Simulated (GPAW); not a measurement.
## S/Mo(100): work function by functional and basis

Aim: the work function of both faces of S/Mo(100), and its spread over functionals and bases.

Main program and level: GPAW 26.7.0; GPAW, PAW setups; slab in vacuum, relaxation, in the first sound run; inputs show where later runs differ.

### 1. Starting point

The cell holds 6 atoms: 5 Mo and 1 S. Cell: a = 3.150 Å, b = 3.150 Å, c = 25.020 Å, α = 90.0°, β = 90.0°, γ = 90.0°. Vacuum lies along c.

As a file:

```
Mo S
1.0
     3.15000    0.00000    0.00000
     0.00000    3.15000    0.00000
     0.00000    0.00000   25.01950
Mo S
5 1
Direct
  0.00000 0.00000 0.31975
  0.50000 0.50000 0.38270
  0.00000 0.00000 0.44565
  0.50000 0.50000 0.50860
  0.00000 0.00000 0.57155
  0.00000 0.00000 0.68025
```

### 2. Relaxing the atoms

Forces are removed first; all later runs use this geometry. The lowest 3 atoms are held at bulk positions and keep their forces.

The input, run.py:

```python
import json
import numpy as np
from ase import Atoms
from ase.constraints import FixAtoms
from ase.optimize import BFGS
from gpaw import GPAW, PW

slab = Atoms(
    ['Mo', 'Mo', 'Mo', 'Mo', 'Mo', 'S'],
    positions=[
        [0.00000, 0.00000, 8.00000],
        [1.57500, 1.57500, 9.57500],
        [0.00000, 0.00000, 11.15000],
        [1.57500, 1.57500, 12.72500],
        [0.00000, 0.00000, 14.30000],
        [0.00000, 0.00000, 17.01950]],
    cell=[[3.15, 0.0, 0.0], [0.0, 3.15, 0.0], [0.0, 0.0, 25.0195]],
    pbc=[True, True, False])

slab.calc = GPAW(mode=PW(400), xc='PBE', kpts={'size': (10, 10, 1), 'gamma': True},
                 occupations={'name': 'fermi-dirac', 'width': 0.1}, nbands='160%',
                 convergence={'density': 1e-05}, maxiter=200,
                 poissonsolver={'dipolelayer': 'xy'},
                 symmetry={'tolerance': 1e-3, 'extra_ids': [1, 1, 1, 0, 0, 0]}, txt='slab.txt')
result = {}
slab.set_constraint(FixAtoms([0, 1, 2]))
path = []
opt = BFGS(slab, maxstep=0.2)
opt.attach(lambda: path.append((slab.get_potential_energy(), slab.positions.tolist(), slab.get_forces().tolist())))
result['relaxed'] = bool(opt.run(fmax=0.03, steps=40))
result['path'] = path
energy = slab.get_potential_energy()
fermi = slab.calc.get_fermi_level()
v = slab.calc.get_electrostatic_potential().mean((0, 1)) - fermi
n = slab.calc.get_pseudo_density().mean((0, 1))
L = slab.cell[2, 2]
z = np.arange(len(v)) * L / len(v)
low, high = slab.positions[:, 2].min(), slab.positions[:, 2].max()
below, above = np.interp([low - 5.8, high + 5.8], z, v)
slopes = [np.interp(x, z, np.gradient(v, z)) for x in (low - 5.8, high + 5.8)]
eps = np.array([[slab.calc.get_eigenvalues(k, s) for k in range(len(slab.calc.get_ibz_k_points()))]
                for s in range(slab.calc.get_number_of_spins())]) - fermi
top, bottom = eps[eps < 0].max(), eps[eps > 0].min()
dipole = slab.get_dipole_moment()[2]
print(f'energy {energy:.4f} eV, Fermi level {fermi:.4f} eV, dipole {dipole:.5f} e A')
print(f'potential 5.8 A off the faces, from the Fermi level: lower {below:.4f} eV, upper {above:.4f} eV')
print(f'slope of the potential there: lower {slopes[0]:.5f}, upper {slopes[1]:.5f} eV/A')
print(f'nearest levels on the mesh: {top:.4f} and {bottom:.4f} eV')
print('magnetic moment', round(slab.get_magnetic_moment(), 3))
result.update(energy=energy, fermi=fermi, dipole=dipole, below=below, above=above, slopes=slopes, edges=[top, bottom],
              z=z.tolist(), v=v.tolist(), n=n.tolist(), positions=slab.positions.tolist(),
              forces=slab.get_forces(apply_constraint=False).tolist(), moments=slab.get_magnetic_moments().tolist())
json.dump(result, open('result.json', 'w'))
```

Launch:

```
> OMP_NUM_THREADS=1 OPENBLAS_NUM_THREADS=1 python run.py
```

Log:

```text
Step          Energy          fmax
BFGS:    0      -56.290857        2.259799
BFGS:    1      -56.413271        2.329351
BFGS:    2      -57.136780        2.036625
BFGS:    3      -56.936214        5.535233
BFGS:    4      -57.264405        1.383994
BFGS:    5      -57.303064        0.890680
BFGS:    6      -57.322172        0.808367
BFGS:    7      -57.329439        0.626984
BFGS:    8      -57.367770        0.477360
BFGS:    9      -57.383420        0.386810
BFGS:   10      -57.389639        0.301821
BFGS:   11      -57.392736        0.226600
BFGS:   12      -57.394098        0.132720
BFGS:   13      -57.394961        0.044884
BFGS:   14      -57.395016        0.009599
energy -57.3032 eV, Fermi level 1.8196 eV, dipole -0.08264 e A
potential 5.8 A off the faces, from the Fermi level: lower 3.9562 eV, upper 5.4675 eV
slope of the potential there: lower -0.00043, upper 0.00025 eV/A
nearest levels on the mesh: -0.0098 and 0.0576 eV
magnetic moment 0.0
```

Wall time 46 min (1 thread of Arm Neoverse V1, shared host); peak memory 0.3 GiB.

Relaxation path:

```tsv
step	energy less that of the first step (eV)	largest force (eV/Å)
1	0.0000	2.2598
2	-0.1232	2.3294
3	-0.8614	2.0366
4	-0.6730	5.5352
5	-0.9924	1.3840
6	-1.0331	0.8907
7	-1.0554	0.8084
8	-1.0622	0.6270
9	-1.0989	0.4774
10	-1.1142	0.3868
11	-1.1213	0.3018
12	-1.1252	0.2266
13	-1.1268	0.1327
14	-1.1275	0.0449
15	-1.1274	0.0096
```

The atoms that moved most (Å):

```tsv
atom	dx	dy	dz	length
S6	0.000	0.000	-0.521	0.521
Mo5	0.000	0.000	0.054	0.054
Mo4	0.000	0.000	0.027	0.027
```

Final coordinates:

```xyz
6
Lattice="3.1500 0.0000 0.0000 0.0000 3.1500 0.0000 0.0000 0.0000 25.0195" Properties=species:S:1:pos:R:3
Mo    0.0000    0.0000    8.0000
Mo    1.5750    1.5750    9.5750
Mo    0.0000    0.0000   11.1500
Mo    1.5750    1.5750   12.7520
Mo    0.0000    0.0000   14.3538
S     0.0000    0.0000   16.4987
```

Numbers from this step:

```
dipole along the normal                    : -0.08264 e·Å
levels nearest the Fermi level on the mesh : -0.009829, 0.05759 eV from the Fermi level
upper work function                        : 5.468 eV
lower work function                        : 3.956 eV
```

The electrostatic potential energy of an electron (without an applied field's), less the Fermi level, planar mean by z:

z (Å), electrostatic potential energy of an electron (without an applied field's), less the Fermi level, planar mean (eV) and a bar from the least value:
```
      0.0        4.7 #############################
      0.5        4.0 ############################
      1.0        4.0 ############################
      1.5        4.0 ############################
      2.0        4.0 ############################
      2.5        4.0 ############################
      3.0        4.0 ############################
      3.5        4.0 ############################
      4.0        4.0 ############################
      4.5        3.9 ############################
      5.0        3.9 ############################
      5.5        3.8 ############################
      6.0        3.5 ############################
      6.5        2.6 ##########################
      7.0       -0.1 #######################
      7.5       -8.6 #############
      8.0      -19.0 
      8.5      -10.5 ###########
      9.0       -9.2 ############
      9.5      -19.2 
     10.0      -12.5 ########
     10.5       -8.6 #############
     11.0      -18.4 #
     11.5      -14.1 ######
     12.0       -7.4 ##############
     12.5      -16.3 ####
     13.0      -16.4 ###
     13.5       -7.4 ##############
     14.0      -13.8 #######
     14.5      -18.1 #
     15.0       -5.1 #################
     15.5        1.3 #########################
     16.0       -3.3 ###################
     16.5      -15.4 #####
     17.0       -3.2 ###################
     17.5        3.6 ############################
     18.0        5.1 ##############################
     18.5        5.4 ##############################
     19.0        5.5 ##############################
     19.5        5.5 ##############################
     20.0        5.5 ##############################
     20.5        5.5 ##############################
     21.0        5.5 ##############################
     21.5        5.5 ##############################
     22.0        5.5 ##############################
     22.5        5.5 ##############################
     23.0        5.5 ##############################
     23.5        5.5 ##############################
     24.0        5.5 ##############################
     24.5        5.5 ##############################
```

Table of pseudo valence density, planar mean by z:

```tsv
z (Å)	pseudo valence density, planar mean (e/Å³)
3.5	5.5e-5
4.0	1.6e-4
4.5	4.8e-4
5.0	0.00138
5.5	0.00416
6.0	0.0121
6.5	0.0359
7.0	0.129
7.5	0.535
8.0	1.38
8.5	0.666
9.0	0.595
9.5	1.36
10.0	0.762
10.5	0.539
11.0	1.30
11.5	0.910
12.0	0.491
12.5	1.12
13.0	1.11
13.5	0.488
14.0	0.893
14.5	1.23
15.0	0.344
15.5	0.232
16.0	0.355
16.5	0.311
17.0	0.304
17.5	0.104
18.0	0.0229
18.5	0.00459
19.0	9.0e-4
19.5	1.9e-4
20.0	3.7e-5
```

The relaxation lowered the energy of the cell by 1.13 eV (energies extrapolated to zero smearing; the optimiser's log prints free energies). The largest force left on a free atom is 0.0096 eV/Å.

### 3. Plane waves, PBE

With the geometry fixed, the planar mean of the potential gives the vacuum level on each side.

This step: GPAW, PAW setups; slab in vacuum (GPAW 26.7.0).

run.py, as its differences from that of step 2:

```diff
@@ -3,4 +3,2 @@
 from ase import Atoms
-from ase.constraints import FixAtoms
-from ase.optimize import BFGS
 from gpaw import GPAW, PW
@@ -13,5 +11,5 @@
         [0.00000, 0.00000, 11.15000],
-        [1.57500, 1.57500, 12.72500],
-        [0.00000, 0.00000, 14.30000],
-        [0.00000, 0.00000, 17.01950]],
+        [1.57500, 1.57500, 12.75198],
+        [0.00000, 0.00000, 14.35377],
+        [0.00000, 0.00000, 16.49865]],
     cell=[[3.15, 0.0, 0.0], [0.0, 3.15, 0.0], [0.0, 0.0, 25.0195]],
@@ -23,10 +21,4 @@
                  poissonsolver={'dipolelayer': 'xy'},
-                 symmetry={'tolerance': 1e-3, 'extra_ids': [1, 1, 1, 0, 0, 0]}, txt='slab.txt')
+                 symmetry={'tolerance': 1e-3}, txt='slab.txt')
 result = {}
-slab.set_constraint(FixAtoms([0, 1, 2]))
-path = []
-opt = BFGS(slab, maxstep=0.2)
-opt.attach(lambda: path.append((slab.get_potential_energy(), slab.positions.tolist(), slab.get_forces().tolist())))
-result['relaxed'] = bool(opt.run(fmax=0.03, steps=40))
-result['path'] = path
 energy = slab.get_potential_energy()
```

Log:

```text
energy -57.3032 eV, Fermi level 1.8195 eV, dipole -0.08284 e A
potential 5.8 A off the faces, from the Fermi level: lower 3.9563 eV, upper 5.4677 eV
slope of the potential there: lower -0.00041, upper 0.00022 eV/A
nearest levels on the mesh: -0.0099 and 0.0575 eV
magnetic moment 0.0
```

Elapsed: 4.2 min, on 1 thread; peak memory 0.29 GiB.

Numbers from this step:

```
dipole along the normal                    : -0.08284 e·Å
levels nearest the Fermi level on the mesh : -0.009905, 0.05754 eV from the Fermi level
```

Table of electrostatic potential energy of an electron (without an applied field's), less the Fermi level, planar mean by z:

```tsv
z (Å)	electrostatic potential energy of an electron (without an applied field's), less the Fermi level, planar mean (eV)
0.0	4.71
0.5	3.96
1.0	3.96
1.5	3.96
2.0	3.96
2.5	3.96
3.0	3.96
3.5	3.95
4.0	3.95
4.5	3.94
5.0	3.90
5.5	3.80
6.0	3.49
6.5	2.59
7.0	-0.121
7.5	-8.65
8.0	-19.0
8.5	-10.5
9.0	-9.16
9.5	-19.2
10.0	-12.5
10.5	-8.65
11.0	-18.4
11.5	-14.1
12.0	-7.38
12.5	-16.3
13.0	-16.4
13.5	-7.43
14.0	-13.8
14.5	-18.1
15.0	-5.07
15.5	1.33
16.0	-3.30
16.5	-15.4
17.0	-3.22
17.5	3.55
18.0	5.08
18.5	5.39
19.0	5.45
19.5	5.46
20.0	5.47
20.5	5.47
21.0	5.47
21.5	5.47
22.0	5.47
22.5	5.47
23.0	5.47
23.5	5.47
24.0	5.47
24.5	5.47
```

Table of pseudo valence density, planar mean by z:

(Unchanged from step 2.)

Force by atom:

```tsv
atom	x (eV/Å)	y (eV/Å)	z (eV/Å)	size
Mo1	0.00	0.00	1.36	1.36
Mo2	0.00	0.00	-1.17	1.17
Mo3	0.00	0.00	-0.19	0.19
Mo4	0.00	0.00	0.00	0.00
Mo5	0.00	0.00	-0.01	0.01
S6	0.00	0.00	0.01	0.01
```

The potential is flat to 4.1e-4 eV/Å where it is read, so the vacuum is wide enough.

### 4. Self-consistent run: xc = "LDA"

The same geometry under LDA, to see how far the functional moves the levels against the vacuum.

run.py, as its differences from that of step 3:

```diff
@@ -17,3 +17,3 @@
 
-slab.calc = GPAW(mode=PW(400), xc='PBE', kpts={'size': (10, 10, 1), 'gamma': True},
+slab.calc = GPAW(mode=PW(400), xc='LDA', kpts={'size': (10, 10, 1), 'gamma': True},
                  occupations={'name': 'fermi-dirac', 'width': 0.1}, nbands='160%',
```

Log:

```text
energy -63.4832 eV, Fermi level 1.5618 eV, dipole -0.07668 e A
potential 5.8 A off the faces, from the Fermi level: lower 4.2759 eV, upper 5.6748 eV
slope of the potential there: lower -0.00034, upper 0.00021 eV/A
nearest levels on the mesh: -0.0108 and 0.0521 eV
magnetic moment 0.0
```

Run time: 4 min. Hardware: 1 thread; peak memory 0.29 GiB.

This step gave:

```
dipole along the normal                    : -0.07668 e·Å
levels nearest the Fermi level on the mesh : -0.01079, 0.05214 eV from the Fermi level
upper work function                        : 5.675 eV
lower work function                        : 4.276 eV
```

The electrostatic potential energy of an electron (without an applied field's), less the Fermi level, planar mean oscillates, so the rows of the table below give means over windows of 1.62 Å about each position, cut where the curve ends. Its maxima inside the range that stand out by 2 % of the span (Å: eV): 8.8: -7.10, 10.3: -7.62, 12.0: -7.01, 13.6: -6.92, 15.5: 1.70. Its minima: 8.0: -18.8, 9.6: -19.4, 11.2: -19.5, 12.7: -19.2, 14.4: -19.1, 16.5: -15.4.

The electrostatic potential energy of an electron (without an applied field's), less the Fermi level, planar mean by z; means over each step:

z (Å), electrostatic potential energy of an electron (without an applied field's), less the Fermi level, planar mean (eV) and a bar from the least value:
```
     0.81        4.4 ############################
     2.43        4.3 ############################
     4.05        4.3 ############################
     5.67        3.9 ###########################
     7.29       -6.1 ###########
     8.91      -13.0 #
    10.53      -13.3 
    12.15      -12.9 #
    13.77      -12.8 #
    15.39       -3.6 ###############
    17.01       -4.2 ##############
    18.63        5.5 ##############################
    20.25        5.7 ##############################
    21.87        5.7 ##############################
    23.49        5.7 ##############################
```

The pseudo valence density, planar mean oscillates, so the rows of the table below give means over windows of 1.67 Å about each position, cut where the curve ends. Its maxima inside the range that stand out by 2 % of the span (Å: e/Å³): 7.9: 1.40, 9.6: 1.45, 11.1: 1.40, 12.7: 1.45, 14.4: 1.42, 16.1: 0.367, 16.9: 0.343. Its minima: 8.8: 0.495, 10.4: 0.491, 11.9: 0.478, 13.6: 0.472, 15.4: 0.221, 16.5: 0.309.

Pseudo valence density, planar mean against z; means over each step:

z (Å), pseudo valence density, planar mean (e/Å³) and a bar:
```
     2.50       0.00 
     4.17       0.00 
     5.84       0.01 
     7.51       0.66 ######################
     9.18       0.89 ##############################
    10.86       0.88 ##############################
    12.52       0.87 #############################
    14.20       0.82 ############################
    15.86       0.30 ##########
    17.54       0.14 #####
    19.20       0.00 
    20.88       0.00
```

Force by atom:

```tsv
atom	x (eV/Å)	y (eV/Å)	z (eV/Å)	size
Mo1	0.00	0.00	2.12	2.12
Mo2	0.00	0.00	-1.12	1.12
Mo3	0.00	0.00	-0.20	0.20
Mo4	0.00	0.00	-0.04	0.04
Mo5	0.00	0.00	-0.11	0.11
S6	0.00	0.00	-0.64	0.64
```

The upper face's work function is 5.675 eV, against 5.468 eV in the first plane-wave PBE run at this geometry.

### 5. Self-consistent run: xc = "vdW-DF2"

The same geometry under vdW-DF2, to see how far the functional moves the levels against the vacuum (the van der Waals functionals take revPBE setups).

run.py, as its differences from that of step 4:

```diff
@@ -17,3 +17,3 @@
 
-slab.calc = GPAW(mode=PW(400), xc='LDA', kpts={'size': (10, 10, 1), 'gamma': True},
+slab.calc = GPAW(mode=PW(400), xc='vdW-DF2', kpts={'size': (10, 10, 1), 'gamma': True},
                  occupations={'name': 'fermi-dirac', 'width': 0.1}, nbands='160%',
```

Log:

```text
energy -493.5500 eV, Fermi level 1.6510 eV, dipole -0.07953 e A
potential 5.8 A off the faces, from the Fermi level: lower 4.3995 eV, upper 5.8505 eV
slope of the potential there: lower -0.00058, upper 0.00022 eV/A
nearest levels on the mesh: -0.0080 and 0.0006 eV
magnetic moment 0.0
```

Elapsed: 3.4 min, on 1 thread; peak memory 0.43 GiB.

This step gave:

```yaml
dipole_along_the_normal: -0.07953 e·Å
levels_nearest_the_fermi_level_on_the_mesh: -0.008046, 5.59e-4 eV from the Fermi level
upper_work_function: 5.850 eV
lower_work_function: 4.399 eV
```

The electrostatic potential energy of an electron (without an applied field's), less the Fermi level, planar mean oscillates, so the rows of the table below give means over windows of 1.62 Å about each position, cut where the curve ends. Its maxima inside the range that stand out by 2 % of the span (Å: eV): 8.8: -7.62, 10.3: -8.15, 12.0: -7.55, 13.6: -7.44, 15.5: 1.24. Its minima: 8.0: -19.2, 9.6: -19.8, 11.2: -19.9, 12.7: -19.6, 14.4: -19.5, 16.5: -15.4.

Table of electrostatic potential energy of an electron (without an applied field's), less the Fermi level, planar mean by z; means over each step:

z (Å), electrostatic potential energy of an electron (without an applied field's), less the Fermi level, planar mean (eV) and a bar from the least value:
```
     0.81        4.5 ############################
     2.43        4.4 ############################
     4.05        4.4 ############################
     5.67        3.9 ###########################
     7.29       -6.4 ###########
     8.91      -13.5 #
    10.53      -13.8 
    12.15      -13.3 #
    13.77      -13.2 #
    15.39       -4.0 ###############
    17.01       -4.2 ###############
    18.63        5.7 ##############################
    20.25        5.8 ##############################
    21.87        5.9 ##############################
    23.49        5.9 ##############################
```

The upper face's work function is 5.850 eV, against 5.468 eV in the first plane-wave PBE run at this geometry.

### 6. OptPBE vdW: xc = "optPBE-vdW"

The same geometry under optPBE-vdW, to see how far the functional moves the levels against the vacuum (the van der Waals functionals take revPBE setups).

run.py, as its differences from that of step 5:

```diff
@@ -17,3 +17,3 @@
 
-slab.calc = GPAW(mode=PW(400), xc='vdW-DF2', kpts={'size': (10, 10, 1), 'gamma': True},
+slab.calc = GPAW(mode=PW(400), xc='optPBE-vdW', kpts={'size': (10, 10, 1), 'gamma': True},
                  occupations={'name': 'fermi-dirac', 'width': 0.1}, nbands='160%',
```

Log:

```text
energy -130.0800 eV, Fermi level 1.6871 eV, dipole -0.08148 e A
potential 5.8 A off the faces, from the Fermi level: lower 4.1904 eV, upper 5.6770 eV
slope of the potential there: lower -0.00063, upper 0.00022 eV/A
nearest levels on the mesh: -0.0069 and 0.0379 eV
magnetic moment 0.0
```

The job ended after 3.5 min (1 thread; peak memory 0.43 GiB).

Numbers from this step:

```yaml
dipole_along_the_normal: -0.08148 e·Å
levels_nearest_the_fermi_level_on_the_mesh: -0.006929, 0.03785 eV from the Fermi level
upper_work_function: 5.677 eV
lower_work_function: 4.190 eV
```

The upper face's work function is 5.677 eV, against 5.468 eV in the first plane-wave PBE run at this geometry.

### 7. Self-consistent run: xc = "revPBE"

The same geometry under revPBE, to see how far the functional moves the levels against the vacuum.

run.py, as its differences from that of step 6:

```diff
@@ -17,3 +17,3 @@
 
-slab.calc = GPAW(mode=PW(400), xc='optPBE-vdW', kpts={'size': (10, 10, 1), 'gamma': True},
+slab.calc = GPAW(mode=PW(400), xc='revPBE', kpts={'size': (10, 10, 1), 'gamma': True},
                  occupations={'name': 'fermi-dirac', 'width': 0.1}, nbands='160%',
```

Log:

```text
energy -54.9416 eV, Fermi level 1.9098 eV, dipole -0.08644 e A
potential 5.8 A off the faces, from the Fermi level: lower 3.8020 eV, upper 5.3790 eV
slope of the potential there: lower -0.00045, upper 0.00023 eV/A
nearest levels on the mesh: -0.0075 and 0.0548 eV
magnetic moment 0.0
```

Elapsed: 3.5 min, on 1 thread; peak memory 0.29 GiB.

Numbers from this step:

```yaml
dipole_along_the_normal: -0.08644 e·Å
levels_nearest_the_fermi_level_on_the_mesh: -0.007450, 0.05480 eV from the Fermi level
upper_work_function: 5.379 eV
lower_work_function: 3.802 eV
```

The upper face's work function is 5.379 eV, against 5.468 eV in the first plane-wave PBE run at this geometry.

(Continued in part 2 of 2.)

[Logs are printed without paths, hosts, clocks, repeated set-up lines and the standing remarks that a program may print on its own settings, such as how far it seeks lower states.]

[Hosts, paths, dates, database ids (printed as entryN), source tags and the programs' standing remarks are cut or masked in the printed files.]
